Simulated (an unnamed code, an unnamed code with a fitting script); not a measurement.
# The order of polymorphs of SrTiO3 (Tausonite) on a ladder of methods

Do cheaper functionals agree with RPA on the order of polymorphs of SrTiO3 (Tausonite)?

Program: the unnamed code. Level of theory: density functionals and EXX+RPA, plane waves. Results are calculated unless marked as measured.

## 1. Starting point

The structure is cubic, space group Pm-3m (No. 221). Conventional cell: a = 3.905 Å, b = 3.905 Å, c = 3.905 Å, α = 90.00°, β = 90.00°, γ = 90.00°. Sr has 12 O at 2.76 Å nearest. Nearest to Ti lie 6 O at 1.95 Å. Nearest to O lie 2 Ti at 1.95 Å and 4 Sr at 2.76 Å. Farther neighbours and most contacts between anions are not listed.

The start is a database's relaxed structure.

## 2. Relax (relaxation of Pm-3m)

A relaxation at this level of theory: leftover forces would pass straight into the levels.

This step: DFT, r2SCAN with rVV10, plane waves, PAW.

Contents of input.yaml:

```yaml
crystal:
  lattice:
    - [3.90528, 0.0, 0.0]
    - [0.0, 3.90528, 0.0]
    - [0.0, 0.0, 3.90528]
  atoms:
    - { symbol: Sr, position: [0.5, 0.5, 0.5] }
    - { symbol: Ti, position: [0.0, 0.0, 0.0] }
    - { symbol: O, position: [0.5, 0.0, 0.0] }
    - { symbol: O, position: [0.0, 0.5, 0.0] }
    - { symbol: O, position: [0.0, 0.0, 0.5] }
kpoints:
  mp_grid: { grid: [6, 6, 6] }
hamiltonian:
  xc: r2scan
  pseudopotentials: { kind: paw, source: dft }
  dispersion: rvv10
scf:
  occupations: { method: fermi_dirac, width: 0.02 }
relax:
  f_tol: 0.01
  max_steps: 60
  cell: {}
```

Command:

```bash
dft run input.yaml --threads 16 --pin off --max-ram 73728MiB --backend cpu --events-out ev --progress --plain --runs-dir out
```

Numbers of over 12 decimals in the logs are rounded to 6 here.

The log of the run:

```text
The last accepted step is kept in <dir> (removed where the run ends without a failure and the disk answers)
Engine: dft, aarch64-unknown-linux-gnu
Pseudopotentials: kind: paw
Pseudopotential: Sr, paw, valence charge 10, recommended cutoff 400 eV (meta_gga), Sr.paw
Pseudopotential: Ti, paw, valence charge 12, recommended cutoff 740 eV (normal), Ti.paw
Pseudopotential: O, paw, valence charge 6, recommended cutoff 1050 eV (meta_gga), O.paw
Functional definition: r2SCAN+rVV10
  parameter k0 = 0.174
  parameter k1 = 0.065
  parameter a1 = 4.9479
  exchange = r2scan_x(k0 = k0, k1 = k1, a1 = a1)
  correlation = r2scan_c + rvv10(11.95, 0.0093)
Crystal: 5 atoms, lattice volume = 59.560 Å³
Basis set: ecut = 1050 eV, 4625 PW (Γ), exchange–correlation on 216×216×216 points (64 copies of the dense FFT grid, shifted against one another)
Bands: 25, of which v1, the nominal top of the filled ones, is band 20 counted from 1 (19 counted from 0)
Symmetry: 48 space group operations
Space group: Pm-3m (ITA 221), of the structure as read, at distance tolerance 3.9e-5 Å
k-points: 20 of 216
Non-local potential: Sr, projectors of the file, l = 0: 2, l = 1: 2, l = 2: 2, l = 3: 1
Non-local potential: Ti, projectors of the file, l = 0: 2, l = 1: 2, l = 2: 2, l = 3: 1
Non-local potential: O, projectors of the file, l = 0: 2, l = 1: 2, l = 2: 1
PAW form: soft (Blöchl's): semilocal exchange-correlation on the pseudo side does not see the compensation charge
rVV10 density: all electrons in the spheres
PAW frozen core: Sr, regenerated for the run's functional (the file was generated under x = pbe(κ = 0.804, μ = 0.219515), c = pbe(β = 0.066725))
PAW frozen core: Ti, regenerated for the run's functional (the file was generated under x = pbe(κ = 0.804, μ = 0.219515), c = pbe(β = 0.066725))
PAW frozen core: O, regenerated for the run's functional (the file was generated under x = pbe(κ = 0.804, μ = 0.219515), c = pbe(β = 0.066725))
PAW one-centre angular grid: Sr, 302 points (default); XC on 160 Gauss nodes
PAW one-centre angular grid: Ti, 590 points (default); XC on 160 Gauss nodes
PAW one-centre angular grid: O, 302 points (default); XC on 160 Gauss nodes
Initial density: superposition of atomic densities (chi_scale 0.1, normalization cell, long waves kept (reshape's long-wave potential 0.00 eV rms))
Initial wavefunctions: pseudopotential atomic-orbital guess
Functional: x = r2scan, c = r2scan + rvv10(b = 11.95, C = 0.0093); τ floored in thin density (d = 2e-4 eV/Å³)
SCF iter   1: F=—  HF=-7774.304875 eV  |F-HF|=—  |Δ(HF+E_count)|=         —  Δρ=9.74e-2  dr2=8.03e0  dr2_τ=2.17e0  ethr=3.10e-3  ⟨swp⟩=7.1  Hψ=2420  notcnv=0
preconditioner: auto → Resta (q_TF=auto, 2.553 Å⁻¹)  ε∞=4.1  [insulator: Δε(μ)=4.736 eV  Ē_g=15.030 eV  σ=0.020 eV  W_gap=1.00  n_scr=18 (ndim 8)  ℏωp=26.4 eV  f_vac=0.000  D(μ)=0.00/eV (n_scr^D=0)  ε∞_Penn≈4.1]
SCF iter   2: F=—  HF=-7772.462299 eV  |F-HF|=—  |Δ(HF+E_count)|=    1.84e0  Δρ=4.74e-2  dr2=8.43e-1  dr2_τ=1.02e0  ethr=3.10e-3  ⟨swp⟩=3.5  Hψ=1229  notcnv=0  defer=20
SCF iter   3: F=—  HF=-7772.347951 eV  |F-HF|=—  |Δ(HF+E_count)|=   1.14e-1  Δρ=1.93e-2  dr2=1.95e-1  dr2_τ=6.41e-2  ethr=2.11e-3  ⟨swp⟩=2.4  Hψ=826  notcnv=0  defer=20
SCF iter   4: F=—  HF=-7772.328875 eV  |F-HF|=—  |Δ(HF+E_count)|=   1.91e-2  Δρ=6.20e-3  dr2=1.49e-2  dr2_τ=7.69e-3  ethr=4.89e-4  ⟨swp⟩=2.8  Hψ=849  notcnv=0  defer=20
SCF iter   5: F=—  HF=-7772.329885 eV  |F-HF|=—  |Δ(HF+E_count)|=   1.01e-3  Δρ=2.77e-3  dr2=4.84e-3  dr2_τ=1.21e-3  ethr=3.72e-5  ⟨swp⟩=3.0  Hψ=1124  notcnv=0  defer=20
SCF iter   6: F=—  HF=-7772.329329 eV  |F-HF|=—  |Δ(HF+E_count)|=   5.56e-4  Δρ=1.05e-3  dr2=8.62e-4  dr2_τ=3.34e-4  ethr=1.21e-5  ⟨swp⟩=2.4  Hψ=919  notcnv=0  defer=20
SCF iter   7: F=—  HF=-7772.329205 eV  |F-HF|=—  |Δ(HF+E_count)|=   1.24e-4  Δρ=6.16e-4  dr2=2.98e-4  dr2_τ=1.07e-5  ethr=2.15e-6  ⟨swp⟩=1.3  Hψ=514  notcnv=0  defer=20
SCF iter   8: F=—  HF=-7772.329152 eV  |F-HF|=—  |Δ(HF+E_count)|=   5.34e-5  Δρ=1.94e-4  dr2=2.90e-5  dr2_τ=1.24e-6  ethr=7.45e-7  ⟨swp⟩=1.9  Hψ=533  notcnv=0  defer=20
SCF iter   9: F=—  HF=-7772.329094 eV  |F-HF|=—  |Δ(HF+E_count)|=   5.78e-5  Δρ=1.74e-5  dr2=2.25e-7  dr2_τ=4.54e-9  ethr=7.25e-8  ⟨swp⟩=2.1  Hψ=628  notcnv=0  defer=20
SCF iter  10: F=-7772.329094 eV  HF=-7772.329094 eV  |F-HF|=1.98e-10  |Δ(HF+E_count)|=   1.62e-9  Δρ=1.13e-6  dr2=5.56e-10  dr2_τ=1.29e-10  ethr=2.50e-10  ⟨swp⟩=4.8  Hψ=1852  notcnv=0
SCF 1 converged in 10 iterations: F = -7772.329094 eV  dr2 = 5.56e-10
[...]
relax step   1: F+E_penalty+E_count = -7772.32909391 eV  Δ(F+E_penalty+E_count) = +0.000e0 eV  max|allowed force component| = 1.540e-29 eV/Å  Δτ_max = 0.0000 Å  P = -1.265 GPa  Ω = 59.560 Å³  (10 SCF iters, dr2 threshold 1.00e-7 eV, accepted)
[...]
relax step   2: F+E_penalty+E_count = -7772.33071768 eV  Δ(F+E_penalty+E_count) = -1.624e-3 eV  max|allowed force component| = 5.338e-30 eV/Å  Δτ_max = 0.0000 Å  P = -0.071 GPa  Ω = 59.189 Å³  energy of the carried Pulay correction = +6.652e-5 eV  (5 SCF iters, dr2 threshold 5.00e-7 eV, accepted)
[...]
relax step   4: F+E_penalty+E_count = -7772.33065392 eV  Δ(F+E_penalty+E_count) = +7.254e-5 eV  max|allowed force component| = 8.934e-30 eV/Å  Δτ_max = 0.0000 Å  P = +0.001 GPa  Ω = 59.167 Å³  stress off target by 7.59e-4 GPa  SCF on the basis re-selected at this cell (its energy is not comparable with the rows above)  (5 SCF iters)
basis re-selected at this cell: Δ(F+E_penalty+E_count) = +7.254e-5 eV, ΔP = -0.000 GPa vs the last step (what re-selecting the basis moved, of the pressure what is left beyond the Pulay correction that the steps carried, after the strain that the cell walked since its last selection, with what the two solves' SCF thresholds leave and, on support functions, any second-order correction that the steps lacked; it is no m [...]
SCF converged after 5 iterations
Free energy (F): -7772.330654 eV
Harris-Foulkes:  -7772.330654 eV  (|F-HF|=0.00e0)
Internal energy: -7772.330654 eV  (E = F + TS)
E sigma→0 (E₀):  -7772.330654 eV
Fermi energy:    10.861901 eV
--- Per-component energies (eV) ---
  E_band       = -238.531422
  E_kinetic    = 1483.352920
  E_local      = -3192.683853  (includes V_loc(G=0)·N_el)
  E_nonlocal   = 734.143921
  E_hartree    = 842.497049
  E_xc         = -640.380703
  E_vxc        = -865.643868  (∫ρ·V_xc dr)
  E_paw        = -4101.276409  (= ΣΔE_a)
  E_vpaw       = -137.961335  (= ΣTr[D̂ρ^β])
  E_aug_tail   = -0.000020  (compensation charges beyond the density's cutoff)
  E_vtau       = 55.266753  (kinetic-family band-sum trace: ∫τ·v_τ [+ j·A + Jᵃ·Aᵃ] dr)
  E_ewald      = -2897.492187
  E_core_change = -0.491373  (= ΣΔE_core)
  E_smearing   = -0.000000  (= −TS)
  E_closure    = 0.000000  (closes the sum)
  Σ components = -7772.330654   (vs F -7772.330654, Δ=0.00e0)
--- Forces (eV/Å), atoms counted from 1 ---
  atom   1  Sr    -0.00000000     0.00000000     0.00000000
  atom   2  Ti    -0.00000000    -0.00000000     0.00000000
  atom   3  O     -0.00000000    -0.00000000    -0.00000000
  atom   4  O     -0.00000000    -0.00000000    -0.00000000
  atom   5  O      0.00000000     0.00000000    -0.00000000
  max |Σ_I F_I| component: 1.10e-29 eV/Å
--- Stress (GPa, compression-positive) ---
        0.000759       0.000000       0.000000
        0.000000       0.000759       0.000000
        0.000000       0.000000       0.000759
  P = ⅓ Tr σ = 0.0008 GPa (0.008 kbar)
--- Relaxed structure (3 steps of the walk, 3 accepted, 1 SCFs on fresh bases) ---
  F+E_penalty+E_count = -7772.33065392 eV   max|allowed force component| = 8.934e-30 eV/Å   (the final SCF, on the basis selected at the relaxed cell)
  cell:  # Å, volume = 59.1666 Å³
    - [3.896658, 0, 0]
    - [0, 3.896658, 0.0]
    - [0, 0.0, 3.896658]
  atoms:
    - { symbol: Sr, position: [0.500000, 0.500000, 0.500000] }
    - { symbol: Ti, position: [0, 0, 0] }
    - { symbol: O, position: [0.500000, 0, 0] }
    - { symbol: O, position: [0, 0.500000, 0] }
    - { symbol: O, position: [0, 0, 0.500000] }
```

Elapsed: 7.7 s, on 16 threads of Arm Neoverse V2, shared host; peak memory 1.5 GiB; 1.7 min of CPU time.

The steps of the relaxation:

| step | energy less that of the first step (eV) | largest force component (eV/Å) | pressure (GPa) | volume (Å³) |
| --- | --- | --- | --- | --- |
| 1 | 0.0000 | 0.0000 | -1.26 | 59.56 |
| 2 | -0.0016 | 0.0000 | -0.07 | 59.19 |
| 3 | -0.0016 | 0.0000 | 0.00 | 59.17 |
| 4* | -0.0016 | 0.0000 | 0.00 | 59.17 |

Relaxation steps marked * repeat the geometry before them on a plane-wave basis chosen anew for their cell, so energy and pressure can jump there.

Forces are held to the 48 operations that the run works with; a distortion that breaks them can't arise in this run.

| conventional cell, symmetrised | before | after | change |
| --- | --- | --- | --- |
| a (Å) | 3.905 | 3.897 | -0.2 % |
| b (Å) | 3.905 | 3.897 | -0.2 % |
| c (Å) | 3.905 | 3.897 | -0.2 % |
| volume (Å³/atom) | 11.91 | 11.83 | -0.7 % |

## 3. Relax (relaxation of I4/mcm)

input.yaml, the sections that differ from step 2:

```yaml
crystal:
  lattice:
    - [-2.7555, 2.7555, 3.898]
    - [2.7555, -2.7555, 3.898]
    - [2.7555, 2.7555, -3.898]
  atoms:
    - { symbol: Sr, position: [0.75, 0.25, 0.5] }
    - { symbol: Sr, position: [0.25, 0.75, 0.5] }
    - { symbol: Ti, position: [0.0, 0.0, 0.0] }
    - { symbol: Ti, position: [0.5, 0.5, 0.0] }
    - { symbol: O, position: [0.25, 0.25, 0.0] }
    - { symbol: O, position: [0.75, 0.75, 0.0] }
    - { symbol: O, position: [0.7451, 0.2451, 0.9902] }
    - { symbol: O, position: [0.2451, 0.2549, 0.5] }
    - { symbol: O, position: [0.2549, 0.7549, 0.0098] }
    - { symbol: O, position: [0.7549, 0.7451, 0.5] }
# kpoints, hamiltonian, scf, relax: as in step 2
```

The log of the run:

```text
[...]
Crystal: 10 atoms, lattice volume = 118.387 Å³
Basis set: ecut = 1050 eV, 9257 PW (Γ), exchange–correlation on 288×288×288 points (64 copies of the dense FFT grid, shifted against one another)
Bands: 50, of which v1, the nominal top of the filled ones, is band 40 counted from 1 (39 counted from 0)
Symmetry: 16 space group operations
[...]
k-points: 30 of 216
[...]
- { symbol: Ti, position: [-1.1017115162255173e-19, 1.4558330750122917e-19, 0] }
    - { symbol: Ti, position: [0.5, 0.5, 0] }
    - { symbol: O, position: [0.25, 0.25, 0] }
    - { symbol: O, position: [0.750000, 0.750000, 0] }
    - { symbol: O, position: [0.732106, 0.232106, 0.964213] }
    - { symbol: O, position: [0.232106, 0.267894, 0.5] }
    - { symbol: O, position: [0.267894, 0.767894, 0.035787] }
    - { symbol: O, position: [0.767894, 0.732106, 0.5] }
[key lines of the parts left out:]
SCF converged after 5 iterations
Free energy (F): -15544.666898 eV
Fermi energy:    10.841423 eV
P = ⅓ Tr σ = 0.0041 GPa (0.041 kbar)
```

Wall time 46 s (16 threads); peak memory 3.9 GiB.

The steps of the relaxation:

| step | energy less that of the first step (eV) | largest force component (eV/Å) | pressure (GPa) | volume (Å³) |
| --- | --- | --- | --- | --- |
| 1 | 0.0000 | 0.0056 | -0.10 | 118.39 |
| 2 | -0.0001 | 0.0059 | 0.00 | 118.32 |
| 3 | -0.0004 | 0.0069 | 0.17 | 118.22 |
| 4 | -0.0013 | 0.0032 | 1.11 | 117.56 |
| 5 | -0.0036 | 0.0041 | -0.01 | 118.20 |
| 6 | -0.0038 | 0.0000 | 0.00 | 118.20 |
| 7* | -0.0037 | 0.0000 | 0.00 | 118.20 |

Relaxation steps marked * repeat the geometry before them on a plane-wave basis chosen anew for their cell, so energy and pressure can jump there.

The run keeps the 16 symmetry operations that it works with, so distortions that break them were not tested.

| conventional cell, symmetrised | before | after | change |
| --- | --- | --- | --- |
| a (Å) | 5.511 | 5.502 | -0.2 % |
| b (Å) | 5.511 | 5.502 | -0.2 % |
| c (Å) | 7.796 | 7.808 | +0.2 % |
| volume (Å³/atom) | 11.84 | 11.82 | -0.2 % |

The atoms that moved most (Å, as changes of fractional coordinates times the final cell):

| atom | dx | dy | dz | length |
| --- | --- | --- | --- | --- |
| O7 | -0.071 | -0.071 | 0.000 | 0.101 |
| O8 | 0.071 | -0.071 | 0.000 | 0.101 |
| O9 | 0.071 | 0.071 | 0.000 | 0.101 |
| O10 | -0.071 | 0.071 | 0.000 | 0.101 |

Final coordinates:

```
Sr Ti O
1.0
    -2.75116    2.75116    3.90418
     2.75116   -2.75116    3.90418
     2.75116    2.75116   -3.90418
Sr Ti O
2 2 6
Direct
  0.75000 0.25000 0.50000
  0.25000 0.75000 0.50000
  0.00000 0.00000 0.00000
  0.50000 0.50000 0.00000
  0.25000 0.25000 0.00000
  0.75000 0.75000 0.00000
  0.73211 0.23211 0.96421
  0.23211 0.26789 0.50000
  0.26789 0.76789 0.03579
  0.76789 0.73211 0.50000
```

## 4. Scf lda (preparation)

This step: DFT, LDA, plane waves, PAW.

Contents of input.yaml:

```yaml
crystal:
  lattice:
    - [3.8966577037, 0.0, 0.0]
    - [0.0, 3.8966577037, 0.0]
    - [0.0, 0.0, 3.8966577037]
  atoms:
    - { symbol: Sr, position: [0.5, 0.5, 0.5] }
    - { symbol: Ti, position: [0.0, 0.0, 0.0] }
    - { symbol: O, position: [0.5, 0.0, 0.0] }
    - { symbol: O, position: [0.0, 0.5, 0.0] }
    - { symbol: O, position: [0.0, 0.0, 0.5] }
kpoints:
  mp_grid: { grid: [6, 6, 6] }
hamiltonian:
  xc: lda
  pseudopotentials: { kind: paw, source: dft }
scf:
  occupations: { method: fermi_dirac, width: 0.02 }
  n_extra_bands: 5
output:
  eigenvalues: true
  forces: true
  stress: true
```

The log of the run:

```text
[...]
Crystal: 5 atoms, lattice volume = 59.167 Å³
Basis set: ecut = 930 eV, 3791 PW (Γ)
Bands: 25, of which v1, the nominal top of the filled ones, is band 20 counted from 1 (19 counted from 0)
Symmetry: 48 space group operations
[...]
k-points: 20 of 216
[...]
SCF iter   1: F=—  HF=-7572.049319 eV  |F-HF|=—  |Δ(HF+E_count)|=         —  Δρ=8.49e-2  dr2=6.30e0  ethr=3.10e-3  ⟨swp⟩=7.0  Hψ=2373  notcnv=0
[...]
SCF iter   9: F=-7570.036934 eV  HF=-7570.036934 eV  |F-HF|=1.81e-9  |Δ(HF+E_count)|=   1.27e-7  Δρ=2.59e-6  dr2=3.12e-9  ethr=2.50e-10  ⟨swp⟩=10.8  Hψ=2733  notcnv=0
SCF 1 converged in 9 iterations: F = -7570.036934 eV  dr2 = 3.12e-9
[...]
SCF converged after 9 iterations
Free energy (F): -7570.036934 eV
[...]
Internal energy: -7570.036934 eV  (E = F + TS)
E sigma→0 (E₀):  -7570.036934 eV
Fermi energy:    10.583397 eV
[...]
--- Stress (GPa, compression-positive) ---
       -6.061297       0.000000       0.000000
       -0.000000      -6.061297       0.000000
        0.000000       0.000000      -6.061297
  P = ⅓ Tr σ = -6.0613 GPa (-60.613 kbar)
--- Band table (eV; the first three rows and the last of 20) ---
  k-point 0: bands = [... 16 lower, 8.4832, 9.3386, 9.3386, 9.3386, 11.4752, 11.4752, 11.4752, 14.1008, ... 1 higher]
  k-point 1: bands = [... 16 lower, 8.2406, 8.5683, 9.1851, 9.1851, 11.5177, 12.0766, 12.0766, 14.1111, ... 1 higher]
  k-point 2: bands = [... 16 lower, 7.5437, 7.8201, 9.0170, 9.0170, 11.6060, 13.0454, 13.0454, 14.1208, ... 1 higher]
  k-point 19: bands = [... 16 lower, 5.8955, 9.6851, 9.6851, 9.6851, 14.1845, 14.1845, 14.1845, 16.5969, ... 1 higher]
```

The job ended after 0.69 s (16 threads; peak memory 0.77 GiB).

Reading the cycles: dr2 is the Hartree energy of the density residual (eV), the measure of convergence; HF is the Harris–Foulkes estimate of the energy, which meets the free energy F at convergence.

Total energy -7570.0369 eV.

## 5. Scf lda (preparation)

This step: DFT, LDA, plane waves, norm-conserving pseudopotentials.

input.yaml, the sections that differ from step 4:

```yaml
kpoints:
  mp_grid: { grid: [2, 2, 2] }
hamiltonian:
  xc: lda
  pseudopotentials: { kind: nc, xc_functional: pbe }
scf:
  occupations: { method: fixed }
  n_extra_bands: 5
# crystal, output: as in step 4
```

The log of the run:

```text
[...]
Crystal: 5 atoms, lattice volume = 59.167 Å³
Basis set: ecut = 1240 eV, 5887 PW (Γ)
Bands: 25, of which v1, the nominal top of the filled ones, is band 20 counted from 1 (19 counted from 0)
Symmetry: 48 space group operations
[...]
k-points: 4 of 8
[...]
--- Band table (eV) ---
  k-point 0: bands = [... 16 lower, 8.7256, 9.6001, 9.6001, 9.6001, 11.4044, 11.4044, 11.4044, 14.0312, ... 1 higher]
  k-point 1: bands = [... 16 lower, 7.4360, 7.8467, 9.2026, 9.2026, 11.5738, 13.4972, 13.4972, 14.0508, ... 1 higher]
  k-point 2: bands = [... 16 lower, 8.1735, 8.3321, 8.3321, 9.8583, 13.4987, 13.4987, 13.9252, 15.0554, ... 1 higher]
  k-point 3: bands = [... 16 lower, 6.0560, 9.9527, 9.9527, 9.9527, 14.1832, 14.1832, 14.1832, 16.6777, ... 1 higher]
[key lines of the parts left out:]
SCF converged after 8 iterations
Free energy (F): -3938.248213 eV
Fermi energy:    9.952744 eV
P = ⅓ Tr σ = -2.7661 GPa (-27.661 kbar)
```

The job ended after 0.32 s (16 threads; peak memory 0.39 GiB; 2.6 s of CPU time).

Total energy -3938.2482 eV.

## 6. Energy LDA (polymorph Pm-3m)

This step: DFT, LDA, plane waves, PAW.

input.yaml, the sections that differ from step 5:

```yaml
kpoints:
  mp_grid: { grid: [6, 6, 6] }
hamiltonian:
  xc: lda
  pseudopotentials: { kind: paw, source: dft }
scf:
  occupations: { method: fixed }
  n_extra_bands: 5
  convergence: { dr2_threshold: 1.0e-09 }
# crystal, output: as in step 5
```

The log of the run:

```text
[...]
k-point 0: bands = [... 16 lower, 8.4833, 9.3386, 9.3386, 9.3386, 11.4752, 11.4752, 11.4752, 14.1008, ... 1 higher]
  k-point 1: bands = [... 16 lower, 8.2406, 8.5683, 9.1851, 9.1851, 11.5177, 12.0766, 12.0766, 14.1111, ... 1 higher]
  k-point 2: bands = [... 16 lower, 7.5437, 7.8202, 9.0170, 9.0170, 11.6060, 13.0454, 13.0454, 14.1208, ... 1 higher]
  k-point 19: bands = [... 16 lower, 5.8955, 9.6851, 9.6851, 9.6851, 14.1845, 14.1845, 14.1845, 16.5969, ... 1 higher]
[key lines of the parts left out:]
SCF converged after 11 iterations
Free energy (F): -7570.036934 eV
Fermi energy:    9.685119 eV
P = ⅓ Tr σ = -6.0611 GPa (-60.611 kbar)
```

Wall time 0.75 s (16 threads); peak memory 0.77 GiB; 8.1 s of CPU time.

Total energy -7570.0369 eV.

## 7. Energy PBEsol (polymorph Pm-3m)

This step: DFT, PBEsol, plane waves, PAW.

Changes to input.yaml since step 6:

```diff
@@ -14,3 +14,3 @@
 hamiltonian:
-  xc: lda
+  xc: pbesol
   pseudopotentials: { kind: paw, source: dft }
```

The log of the run:

```text
[...]
Crystal: 5 atoms, lattice volume = 59.167 Å³
Basis set: ecut = 930 eV, 3791 PW (Γ), exchange–correlation on 90×90×90 points (8 copies of the dense FFT grid, shifted against one another)
Bands: 25, of which v1, the nominal top of the filled ones, is band 20 counted from 1 (19 counted from 0)
Symmetry: 48 space group operations
[...]
k-points: 20 of 216
[...]
k-point 0: bands = [... 16 lower, 8.7286, 9.5835, 9.5835, 9.5835, 11.7683, 11.7683, 11.7683, 14.3469, ... 1 higher]
  k-point 1: bands = [... 16 lower, 8.4894, 8.8106, 9.4309, 9.4309, 11.8107, 12.3643, 12.3643, 14.3549, ... 1 higher]
  k-point 2: bands = [... 16 lower, 7.7965, 8.0743, 9.2626, 9.2626, 11.8990, 13.3291, 13.3291, 14.3630, ... 1 higher]
  k-point 19: bands = [... 16 lower, 6.1430, 9.9299, 9.9299, 9.9299, 14.4679, 14.4679, 14.4679, 16.8483, ... 1 higher]
[key lines of the parts left out:]
SCF converged after 11 iterations
Free energy (F): -7657.877002 eV
Fermi energy:    9.929860 eV
P = ⅓ Tr σ = -0.7928 GPa (-7.928 kbar)
```

Elapsed: 0.76 s, on 16 threads; peak memory 0.79 GiB; 8.3 s of CPU time.

Total energy -7657.8770 eV.

[end of part 1 of 2]

[Paths, hosts, dates, memory and timing lines, banners, echoed tables and standing remarks are left out of the program output.]

[Logs are printed without paths, hosts, clocks, repeated set-up lines and the standing remarks that a program may print on its own settings, such as how far it seeks lower states.]

[Runs of the session that timed out or met a known fault of the program may be left out.]

[Hosts, paths, dates, database ids (printed as entryN), source tags and the programs' standing remarks are cut or masked in the printed files.]
